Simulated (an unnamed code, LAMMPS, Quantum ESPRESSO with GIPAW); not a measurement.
# Separating shift and quadrupolar coupling in 17O MQMAS of a model amorphous silica with Si-H groups

The model is an amorphous silica with Si-H groups of 47 atoms, Si15H4O28, relaxed by DFT; shifts by GIPAW (PBE, against liquid water), field gradients by PAW. The triple-quantum MAS spectrum is simulated at 14.1 T (81.4 MHz, spin 5/2), sheared, with both axes in ppm so that δ_F1 = δ_iso − (10/17) δ_QIS and the centre of gravity δ_F2 = δ_iso + δ_QIS.

```
ridge  atoms  δ_F1 (ppm)  δ_F2 (ppm)
    1      1       82.62       32.30
    2      1       81.05       35.33
    3      1       81.00       26.34
    4      1       79.54       30.11
    5      1       78.94       29.69
    6      1       77.04       16.09
    7      1       76.61       37.16
    8      1       76.47       30.10
    9      1       71.16       22.18
   10      1       70.58       10.84
   11      1       70.29       19.50
   12      1       69.88       25.50
   13      1       68.53       20.51
   14      1       68.42        5.64
   15      1       68.37       18.96
   16      1       67.15       11.57
   17      1       66.50       11.51
   18      1       66.24       15.10
   19      1       64.06        6.87
   20      1       63.78        9.38
   21      1       63.61       14.73
   22      1       63.32        9.17
   23      1       61.95        2.73
   24      1       61.91        7.62
   25      1       58.69       -0.50
   26      1       56.13        1.32
   27      1       56.02        3.80
   28      1       55.00       -7.20
```

**Question.** Find δ_iso and P_Q for each ridge.

δ_iso = (17 δ_F1 + 10 δ_F2) / 27 and δ_QIS = (17/27)(δ_F2 − δ_F1) = −6000 (P_Q/ν0)² ppm, with P_Q = |C_Q| (1 + η²/3)^½.

```
ridge  δ_iso (ppm)  P_Q (MHz)  surroundings in the model  mean bond (Å)  bridge angle (°)
    1         64.0       5.92           bridging Si-O-Si          1.638               140
    2         64.1       5.64           bridging Si-O-Si          1.652               127
    3         60.8       6.17           bridging Si-O-Si          1.646               142
    4         61.2       5.86           bridging Si-O-Si          1.632               137
    5         60.7       5.85           bridging Si-O-Si          1.632               146
    6         54.5       6.51           bridging Si-O-Si          1.624               160
    7         62.0       5.24           bridging Si-O-Si          1.639               125
    8         59.3       5.68           bridging Si-O-Si          1.648               125
    9         53.0       5.84           bridging Si-O-Si          1.635               131
   10         48.5       6.45           bridging Si-O-Si          1.642               145
   11         51.5       5.94           bridging Si-O-Si          1.624               140
   12         53.4       5.56           bridging Si-O-Si          1.632               127
   13         50.7       5.78           bridging Si-O-Si          1.634               132
   14         45.2       6.61           bridging Si-O-Si          1.623               170
   15         50.1       5.86           bridging Si-O-Si          1.635               129
   16         46.6       6.22           bridging Si-O-Si          1.623               151
   17         46.1       6.18           bridging Si-O-Si          1.627               150
   18         47.3       5.96           bridging Si-O-Si          1.617               149
   19         42.9       6.31           bridging Si-O-Si          1.626               149
   20         43.6       6.15           bridging Si-O-Si          1.619               147
   21         45.5       5.83           bridging Si-O-Si          1.625               136
   22         43.3       6.14           bridging Si-O-Si          1.622               147
   23         40.0       6.42           bridging Si-O-Si          1.641               134
   24         41.8       6.15           bridging Si-O-Si          1.637               133
   25         36.8       6.42           bridging Si-O-Si          1.620               151
   26         35.8       6.17           bridging Si-O-Si          1.604               154
   27         36.7       6.03           bridging Si-O-Si          1.623               139
   28         32.0       6.58           bridging Si-O-Si          1.609               161
```

The last columns come from the model and can't be read from the spectrum alone. A cell this small, quenched at 100 K/ps, samples local units but gives no reliable shares of them. The Si-H groups were made from Si-F groups after the quench, so their surroundings are those of a fluorinated melt. In tests on four oxide crystals this set-up gave field gradients 4 to 9 % above those of a second PAW code at oxygen, and 6 % below at Al in corundum. The response used a single k-point, (¼, ¼, ¼). In tests on three oxide cells of about 25 atoms that left errors of 1 to 3.5 ppm on Si and Al, under 1 ppm on B, Li and H and 5 to 12 ppm on O (r.m.s., against a shifted 2×2×2 mesh); other nuclei were not tested. Spans missed by up to 10 ppm on Si and Al and by tens of ppm on O, so none are given for anions. The reference line of 17O has a scatter of 5.0 ppm.

Wall times in the study that this comes from, which may hold more runs than are used here (PBE, Si15H4O28, 47 atoms), on shared hosts:

| program | run | k-mesh | cutoff | hardware | wall time |
| --- | --- | --- | --- | --- | --- |
| unnamed code | SCF and fields at the nuclei | 2×2×2 | 420 eV | 5 threads of Intel Xeon at 2.30GHz | 22 s |

Each time is that of one step. Some steps read the files of earlier runs, which need not all be listed here.

[Logs are printed without paths, hosts, clocks, repeated set-up lines and the standing remarks that a program may print on its own settings, such as how far it seeks lower states.]

[Hosts, paths, dates, database ids (printed as entryN), source tags and the programs' standing remarks are cut or masked in the printed files.]

[Where a shifted k mesh is named, it is that of the shielding runs; field gradients and relaxations by the unnamed code can have run on the unshifted mesh.]

[This study's Quantum ESPRESSO runs used a patched development version (8.0dev).]
